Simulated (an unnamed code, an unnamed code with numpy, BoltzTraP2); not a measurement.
# Strain and the band edges of KCuCl2 (invented, CuAu-ordered zincblende type), part 2 of 2

Wanted: volume and shear deformation potentials of KCuCl2 (invented, CuAu-ordered zincblende type), with elastic constants from the same runs. The cell was relaxed beforehand at this level; its volume lies 11.5 % under that of the starting entry.

unnamed code; DFT PBEsol, scalar-relativistic, plane waves, PAW.

So far. Step 5 (Strained cell: uniform, -0.5 %): The pressure is 0.45 GPa.

## 8. Strained cell: along z, +0.5 %

A stretch along z gives the potentials and stresses for that axis.

The cell differs from the one that the last finished run ended in (a 4.153 → 4.174 Å, c 6.242 → 6.273 Å).

File input.yaml:

```yaml
crystal:
  lattice:
    - [4.1743593572, 0.0, 0.0]
    - [0.0, 4.1743593572, 0.0]
    - [0.0, 0.0, 6.2729011417]
  atoms:
    - { symbol: K, position: [0.0, 0.0, 0.0] }
    - { symbol: Cu, position: [0.5, 0.5, 0.5] }
    - { symbol: Cl, position: [0.0, 0.5, 0.3317802322] }
    - { symbol: Cl, position: [0.5, 0.0, 0.6682197678] }
kpoints:
  mp_grid: { grid: [6, 6, 4] }
hamiltonian:
  xc: pbesol
scf:
  occupations: { method: gaussian, width: 0.01 }
  n_extra_bands: 7
output:
  forces: true
  stress: true
  eigenvalues: true
  eigenstates:
    kpoints:
      - [0.0, 0.0, 0.0]
      - [-0.100652239, -0.100652239, 0.0]
      - [-0.100652239, 0.100652239, 0.0]
  write_potential: true
  volumetric_format: npy
relax:
  adjacent_minimum: "off"
  f_tol: 0.002
  max_steps: 30
```

On the command line:

```console
> dft run input.yaml --threads 2 --pin off --max-ram 5120MiB --backend cpu --events-out ev --progress --plain --runs-dir out
```

Numbers of over 12 decimals in the logs are rounded to 6 here.

The log of the run:

```text
[...]
Crystal: 4 atoms, lattice volume = 109.307 Å³
Basis set: ecut = 420 eV, 2133 PW (Γ), exchange–correlation on 60×60×90 points (8 copies of the dense FFT grid, shifted against one another)
Bands: 28, of which v1, the nominal top of the filled ones, is band 21 counted from 1 (20 counted from 0)
Symmetry: 8 space group operations
[...]
--- Relaxed structure (3 steps of the walk, 3 accepted, 0 SCFs on fresh bases) ---
  F+E_penalty+E_count = -10230.63610231 eV   max|allowed force component| = 4.701e-5 eV/Å
  atoms:
    - { symbol: K, position: [0, 0.0, 0.0] }
    - { symbol: Cu, position: [0.500000, 0.500000, 0.500000] }
    - { symbol: Cl, position: [0, 0.500000, 0.331618] }
    - { symbol: Cl, position: [0.500000, 0.0, 0.668382] }
[key lines of the parts left out:]
SCF converged after 5 iterations
Free energy (F): -10230.636102 eV
Fermi energy:    4.945719 eV
P = ⅓ Tr σ = -0.1533 GPa (-1.533 kbar)
```

Wall time 13 s (2 threads of Intel Xeon Platinum 8488C (Sapphire Rapids), shared host); peak memory 0.47 GiB; 25 s of CPU time.

From the run's Fermi level; bands 1 to 21 are filled. Levels at the listed points:

```tsv
k1	k2	k3	band 19 (eV)	band 20 (eV)	band 21 (eV)	band 22 (eV)	band 23 (eV)	band 24 (eV)
0	0	0	-0.7772	-0.7772	-0.6827	0.6541	2.614	4.392
-0.1007	-0.1007	0	-0.9784	-0.8917	-0.6294	1.056	2.906	4.53
-0.1007	0.1007	0	-0.9784	-0.8917	-0.6294	1.056	2.906	4.53
```

## 9. Strained cell: along z, -0.5 %

The opposite sign, so that central differences cancel the even orders.

The cell differs from the one that the last finished run ended in (c 6.273 → 6.210 Å).

Changes to input.yaml since step 8:

```diff
@@ -4,3 +4,3 @@
     - [0.0, 4.1743593572, 0.0]
-    - [0.0, 0.0, 6.2729011417]
+    - [0.0, 0.0, 6.2104842149]
   atoms:
```

The log of the run:

```text
[...]
Crystal: 4 atoms, lattice volume = 108.219 Å³
Basis set: ecut = 420 eV, 2109 PW (Γ), exchange–correlation on 60×60×90 points (8 copies of the dense FFT grid, shifted against one another)
Bands: 28, of which v1, the nominal top of the filled ones, is band 21 counted from 1 (20 counted from 0)
Symmetry: 8 space group operations
[...]
k-point 29: bands = [... 17 lower, 3.2380, 3.2380, 3.7707, 3.9026, 8.8329, 8.9224, 8.9224, 10.6594, ... 3 higher]
--- Relaxed structure (3 steps of the walk, 3 accepted, 0 SCFs on fresh bases) ---
  F+E_penalty+E_count = -10230.63610000 eV   max|allowed force component| = 1.546e-5 eV/Å
  atoms:
    - { symbol: K, position: [0, 0.0, 0.0] }
    - { symbol: Cu, position: [0.5, 0.5, 0.5] }
    - { symbol: Cl, position: [0, 0.5, 0.331969] }
    - { symbol: Cl, position: [0.5, 0.0, 0.668031] }
[key lines of the parts left out:]
SCF converged after 5 iterations
Free energy (F): -10230.636100 eV
Fermi energy:    5.031632 eV
P = ⅓ Tr σ = 0.1538 GPa (1.538 kbar)
```

Elapsed: 12 s, on 2 threads; peak memory 0.46 GiB; 24 s of CPU time.

From the run's Fermi level; bands 1 to 21 are filled. Levels at the listed points:

```tsv
k1	k2	k3	band 19 (eV)	band 20 (eV)	band 21 (eV)	band 22 (eV)	band 23 (eV)	band 24 (eV)
0	0	0	-0.8021	-0.8021	-0.6989	0.6643	2.6	4.364
-0.1007	-0.1007	0	-1.009	-0.9191	-0.6394	1.068	2.892	4.578
-0.1007	0.1007	0	-1.009	-0.9191	-0.6394	1.068	2.892	4.578
```

## 10. Deformation potentials

Levels of different cells share no zero. Differences between bands need none; single edges are taken against the potential at the nuclei and a deep semicore band.

This step: DFT PBEsol, scalar-relativistic, plane waves, PAW (unnamed code with numpy post-processing).

Numbers from this step:

| Quantity | Value |
| --- | --- |
| modulus for uniform scaling (Voigt) | 28.8 GPa |
| conduction volume potential | -3.485 eV, from the deepest semicore band |
| valence volume potential | -1.659 eV, from the deepest semicore band |
| longitudinal constants | 41.8, 41.8, 37.4 GPa, along x, y and z of the run's Cartesian frame, ions relaxed |
| effective acoustic potentials | 3.77, 1.91 eV, electrons and holes, as the scattering model takes them: the volume part, with a shear part where a uniaxial potential or b and d were obtained; below cubic symmetry the r.m.s. over the strain directions that were run, each counted once |
| bulk modulus | 28.1 GPa |
| volume deformation potential of the gap | -1.825 eV, dE_gap/dlnV |
| pressure coefficient of the gap | 62.3 meV/GPa |

Central differences at +-0.005; hydro per unit volume strain; mean over a degenerate set; potential at the nuclei: smooth potential under a Gaussian of 0.2 Å, mean over atoms; neither reference gives absolute potentials. Deformation, by row:

```tsv
strain	band	point	kx (Å⁻¹)	ky (Å⁻¹)	kz (Å⁻¹)	dE/d(strain), from the electrostatic potential at the nuclei (eV)	the same from the deepest semicore band (eV)	lowest branch less the mean (eV)	highest branch less the mean (eV)
hydro	conduction	Γ	0	0	0	-2.227	-3.485	-	-
hydro	valence	Γ-M 0.20	-0.152	-0.152	0	-0.402	-1.659	-	-
xx	conduction	Γ	0	0	0	-2.422	-3.023	-	-
xx	valence	Γ-M 0.20	-0.152	-0.152	0	-0.696	-1.297	-	-
zz	conduction	Γ	0	0	0	-1.825	-4.388	-	-
zz	valence	Γ-M 0.20	-0.152	-0.152	0	0.19	-2.373	-	-
```

One per cent more volume, by uniform scaling, moves the gap of 1.29 eV by -18 meV.

## 11. Outcome

| Quantity | Value |
| --- | --- |
| modulus for uniform scaling (Voigt) | 28.8 GPa |
| conduction volume potential | -3.485 eV, from the deepest semicore band |
| valence volume potential | -1.659 eV, from the deepest semicore band |
| longitudinal constants | 41.8, 41.8, 37.4 GPa, along x, y and z of the run's Cartesian frame, ions relaxed |
| effective acoustic potentials | 3.77, 1.91 eV, electrons and holes, as the scattering model takes them: the volume part, with a shear part where a uniaxial potential or b and d were obtained; below cubic symmetry the r.m.s. over the strain directions that were run, each counted once |
| bulk modulus | 28.1 GPa |
| volume deformation potential of the gap | -1.825 eV, dE_gap/dlnV |
| pressure coefficient of the gap | 62.3 meV/GPa |

What this shows: The gap changes by -1.82 eV per unit of uniform volume strain, and by 62 meV per GPa of hydrostatic pressure. Uniform shrinking of the cell opens the gap. Differences between bands need no reference. Shifts of a single edge depend on the reference, and neither one used here is absolute. The structure was built on a prototype and is not known to exist; its stability against other structures was not tested. Below cubic symmetry pressure strains the axes unequally, so the pressure coefficient is built from the potentials along the axes and differs from −a/B.

[Launcher and loader lines and one remark on files are left out of these logs.]

[Logs are printed without paths, hosts, clocks, repeated set-up lines and the standing remarks that a program may print on its own settings, such as how far it seeks lower states.]

[Hosts, paths, dates, database ids (printed as entryN), source tags and the programs' standing remarks are cut or masked in the printed files.]
